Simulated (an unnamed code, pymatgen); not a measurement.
**Powder patterns of Na3Li with pymatgen**

Wanted: positions, intensities and indices of the lines of Na3Li. A made-up structure: cell and coordinates come from a PBE relaxation of a made-up starting structure.

Library: pymatgen 2026.9.24; kinematic powder X-ray diffraction, neutral independent atoms without anomalous dispersion, Lorentz-polarisation factor of an unpolarised beam without monochromator. For the neutron runs: kinematic powder neutron diffraction, constant wavelength, bound coherent scattering lengths of natural elements, Lorentz factor 1/(sin² θ cos θ), nuclear scattering alone.

## Run 1: Cu Kα (mean) X-rays, λ = 1.54184 Å

run.py:

```python
from pymatgen.analysis.diffraction.xrd import XRDCalculator
from pymatgen.core import Lattice, Structure

s = Structure.from_spacegroup(
    "P6_3/mmc", Lattice.hexagonal(7.24524, 5.78714),
    ["Na", "Li"],
    [[0.82937, 0.17063, 0.75],
     [2/3, 1/3, 0.25]], tol=1e-3)
print(s.composition.formula, "|", len(s), "sites | density %.3f g/cm^3" % s.density)
calc = XRDCalculator(wavelength="CuKa")
pat = calc.get_pattern(s, two_theta_range=(5, 55))
print("2theta      d       I   hkl x multiplicity")
for tt, d, i, hkls in zip(pat.x, pat.d_hkls, pat.y, pat.hkls):
    if i >= 0.1:
        print("%7.3f %7.4f %7.2f  " % (tt, d, i) + " ".join("(" + " ".join(map(str, h["hkl"])) + ")x%d" % h["multiplicity"] for h in hkls))
```

```console
$ python run.py
```

```text
Na6 Li2 | 8 sites | density 0.958 g/cm^3
2theta      d       I   hkl x multiplicity
 14.115  6.2746    4.43  (1 0 -1 0)x6
 20.882  4.2540   21.31  (1 0 -1 1)x12
 24.574  3.6226    8.24  (2 -1 -1 0)x6
 28.450  3.1373   23.79  (2 0 -2 0)x6
 30.903  2.8936   25.54  (0 0 0 2)x2
 32.462  2.7581  100.00  (2 0 -2 1)x12
 34.122  2.6276    1.09  (1 0 -1 2)x12
 37.939  2.3716    2.68  (3 -1 -2 0)x12
 39.874  2.2609    4.44  (2 -1 -1 2)x12
 41.134  2.1944    4.45  (3 -1 -2 1)x24
 42.501  2.1270   15.25  (2 0 -2 2)x12
 43.258  2.0915    1.77  (3 0 -3 0)x6
 46.149  1.9670    0.41  (3 0 -3 1)x12
 49.429  1.8439    1.96  (1 0 -1 3)x12
 49.707  1.8342    2.29  (3 -1 -2 2)x24
 50.379  1.8113   17.69  (4 -2 -2 0)x6
 52.590  1.7403    0.26  (4 -1 -3 0)x12
 54.104  1.6951    1.69  (3 0 -3 2)x12
```

It took 1.2 s on 4 threads of Arm Neoverse V2, with other jobs on the host, peak memory 0.16 GiB.

18 lines are printed; the strongest is 201 at 32.46° (d = 2.758 Å).

## Run 2: neutrons of λ = 1.1545 Å

Contents of POSCAR:

```
sample
1.0
    7.2452403600     0.0000000000     0.0000000000
   -3.6226201800     6.2745622100     0.0000000000
    0.0000000000     0.0000000000     5.7871416900
Na Li
6 2
Direct
0.82937000 0.17063000 0.75000000
0.34126000 0.17063000 0.75000000
0.82937000 0.65874000 0.75000000
0.17063000 0.82937000 0.25000000
0.65874000 0.82937000 0.25000000
0.17063000 0.34126000 0.25000000
0.66666667 0.33333333 0.25000000
0.33333333 0.66666667 0.75000000
```

Contents of run.py:

```python
from pymatgen.analysis.diffraction.neutron import NDCalculator
from pymatgen.core import Structure

s = Structure.from_file("POSCAR")
print(s.composition.formula, "|", len(s), "sites | density %.3f g/cm^3" % s.density)
calc = NDCalculator(wavelength=1.1545, debye_waller_factors={"Na": 1.63, "Li": 1.97})
pat = calc.get_pattern(s, two_theta_range=(2, 40))
print("two_theta,d_spacing,intensity,reflections")
for tt, d, i, hkls in zip(pat.x, pat.d_hkls, pat.y, pat.hkls):
    if i < 2:
        continue
    print(f"{tt:.3f},{d:.4f},{i:.2f}," + " ".join("(" + " ".join(map(str, h["hkl"])) + ")x%d" % h["multiplicity"] for h in hkls))
```

```console
$ python run.py
```

```text
Na6 Li2 | 8 sites | density 0.958 g/cm^3
two_theta,d_spacing,intensity,reflections
10.557,6.2746,27.04,(1 0 -1 0)x6
15.598,4.2540,100.00,(1 0 -1 1)x12
18.338,3.6226,43.87,(2 -1 -1 0)x6
21.205,3.1373,21.59,(2 0 -2 0)x6
23.015,2.8936,24.37,(0 0 0 2)x2
24.162,2.7581,98.32,(2 0 -2 1)x12
25.381,2.6276,8.71,(1 0 -1 2)x12
28.175,2.3716,13.24,(3 -1 -2 0)x12
29.585,2.2609,31.44,(2 -1 -1 2)x12
30.502,2.1944,37.75,(3 -1 -2 1)x24
31.494,2.1270,18.47,(2 0 -2 2)x12
32.043,2.0915,13.34,(3 0 -3 0)x6
36.488,1.8439,15.92,(1 0 -1 3)x12
36.687,1.8342,14.60,(3 -1 -2 2)x24
37.168,1.8113,25.17,(4 -2 -2 0)x6
38.745,1.7403,3.25,(4 -1 -3 0)x12
39.820,1.6951,16.15,(3 0 -3 2)x12
```

Run time: 1.7 s on 4 threads of Arm Neoverse V2, with other jobs on the host, peak memory 0.16 GiB.

17 lines are printed; the strongest is 101 at 15.60° (d = 4.254 Å).

## Run 3

File sample.cif:

```cif
data_sample
_cell_length_a 7.24524
_cell_length_b 7.24524
_cell_length_c 5.78714
_cell_angle_alpha 90.0000
_cell_angle_beta 90.0000
_cell_angle_gamma 120.0000
_space_group_name_H-M_alt 'P6_3/mmc'
_space_group_IT_number 194
loop_
_space_group_symop_operation_xyz
  'x,y,z'
  '-x,-y,-z'
  'x-y,x,z+1/2'
  '-x+y,-x,-z+1/2'
  '-y,x-y,z'
  'y,-x+y,-z'
  '-x,-y,z+1/2'
  'x,y,-z+1/2'
  '-x+y,-x,z'
  'x-y,x,-z'
  'y,-x+y,z+1/2'
  '-y,x-y,-z+1/2'
  '-y,-x,-z+1/2'
  'y,x,z+1/2'
  '-x,-x+y,-z'
  'x,x-y,z'
  '-x+y,y,-z+1/2'
  'x-y,-y,z+1/2'
  'y,x,-z'
  '-y,-x,z'
  'x,x-y,-z+1/2'
  '-x,-x+y,z+1/2'
  'x-y,-y,-z'
  '-x+y,y,z'
loop_
_atom_site_label
_atom_site_type_symbol
_atom_site_fract_x
_atom_site_fract_y
_atom_site_fract_z
_atom_site_occupancy
  Na1 Na 0.82937 0.17063 0.750000 1
  Li1 Li 0.666667 0.333333 0.250000 1
```

run.py:

```python
from pymatgen.analysis.diffraction.xrd import XRDCalculator
from pymatgen.core import Structure

s = Structure.from_file("sample.cif")
print(s.composition.formula, "|", len(s), "sites | density %.3f g/cm^3" % s.density)
calc = XRDCalculator(wavelength="CuKa", debye_waller_factors={"Na": 0.0041, "Li": 0.0056})
pat = calc.get_pattern(s, two_theta_range=(10, 65))
print("2theta      d       I   hkl x multiplicity")
for tt, d, i, hkls in zip(pat.x, pat.d_hkls, pat.y, pat.hkls):
    if i >= 1:
        print("%7.3f %7.4f %7.2f  " % (tt, d, i) + " ".join("(" + " ".join(map(str, h["hkl"])) + ")x%d" % h["multiplicity"] for h in hkls))
```

```console
$ python run.py
```

```text
Na6 Li2 | 8 sites | density 0.958 g/cm^3
2theta      d       I   hkl x multiplicity
 14.115  6.2746    4.43  (1 0 -1 0)x6
 20.882  4.2540   21.32  (1 0 -1 1)x12
 24.574  3.6226    8.24  (2 -1 -1 0)x6
 28.450  3.1373   23.79  (2 0 -2 0)x6
 30.903  2.8936   25.54  (0 0 0 2)x2
 32.462  2.7581  100.00  (2 0 -2 1)x12
 34.122  2.6276    1.09  (1 0 -1 2)x12
 37.939  2.3716    2.68  (3 -1 -2 0)x12
 39.874  2.2609    4.44  (2 -1 -1 2)x12
 41.134  2.1944    4.45  (3 -1 -2 1)x24
 42.501  2.1270   15.25  (2 0 -2 2)x12
 43.258  2.0915    1.77  (3 0 -3 0)x6
 49.429  1.8439    1.96  (1 0 -1 3)x12
 49.707  1.8342    2.29  (3 -1 -2 2)x24
 50.379  1.8113   17.69  (4 -2 -2 0)x6
 54.104  1.6951    1.69  (3 0 -3 2)x12
 55.109  1.6665    2.56  (4 -1 -3 1)x24
 55.957  1.6433   18.92  (2 0 -2 3)x12
 58.873  1.5686    2.61  (4 0 -4 0)x6
 60.281  1.5353   19.38  (4 -2 -2 2)x12
 61.220  1.5140   13.72  (4 0 -4 1)x12
 62.015  1.4965    1.11  (3 -1 -2 3)x24
 64.396  1.4468    2.60  (0 0 0 4)x2
```

It took 1.2 s on 4 threads of Arm Neoverse V2 (shared host), peak memory 0.17 GiB.

What went wrong?

The fault: U values given where B is asked. The program takes B = 8π²U, about 79 times U, so these values damp almost nothing and high-angle lines come out too strong. This output isn't the pattern of the compound under the conditions meant.

## Run 4: X-rays of λ = 0.4959 Å

Changes to run.py:

```diff
@@ -6,2 +6,2 @@
-calc = XRDCalculator(wavelength="CuKa", debye_waller_factors={"Na": 0.0041, "Li": 0.0056})
-pat = calc.get_pattern(s, two_theta_range=(10, 65))
+calc = XRDCalculator(wavelength=0.4959)
+pat = calc.get_pattern(s, two_theta_range=(0, 16))
```

```console
$ python run.py
```

```text
Na6 Li2 | 8 sites | density 0.958 g/cm^3
2theta      d       I   hkl x multiplicity
  4.529  6.2746    4.08  (1 0 -1 0)x6
  6.683  4.2540   20.10  (1 0 -1 1)x12
  7.849  3.6226    7.90  (2 -1 -1 0)x6
  9.066  3.1373   23.25  (2 0 -2 0)x6
  9.831  2.8936   25.31  (0 0 0 2)x2
 10.316  2.7581  100.00  (2 0 -2 1)x12
 10.829  2.6276    1.10  (1 0 -1 2)x12
 12.003  2.3716    2.77  (3 -1 -2 0)x12
 12.593  2.2609    4.66  (2 -1 -1 2)x12
 12.975  2.1944    4.70  (3 -1 -2 1)x24
 13.389  2.1270   16.28  (2 0 -2 2)x12
 13.617  2.0915    1.90  (3 0 -3 0)x6
 15.456  1.8439    2.20  (1 0 -1 3)x12
 15.538  1.8342    2.57  (3 -1 -2 2)x24
 15.736  1.8113   19.97  (4 -2 -2 0)x6
```

Run time: 1.2 s on 4 threads of Arm Neoverse V2 (shared host), peak memory 0.17 GiB.

15 lines are printed; the strongest is 201 at 10.32° (d = 2.758 Å).

**Reading.** The cell of run 1 is hexagonal, P6_3/mmc. In the true structure no condition holds for general hkl: the lattice is primitive. Further conditions: hhl: l=2n (conditions on zones mark glide planes, those on rows screw axes). Absences alone leave P31c, P-31c, P6_3mc, P-62c and P6_3/mmc; intensities must choose among them. pymatgen writes hexagonal indices with four numbers and prints one member of each family of equal d, which need not be the member that the centring allows; its multiplicities count absent members too.

[Logs are printed without paths, hosts, clocks, repeated set-up lines and the standing remarks that a program may print on its own settings, such as how far it seeks lower states.]

[A formula made up here can match a known compound.]
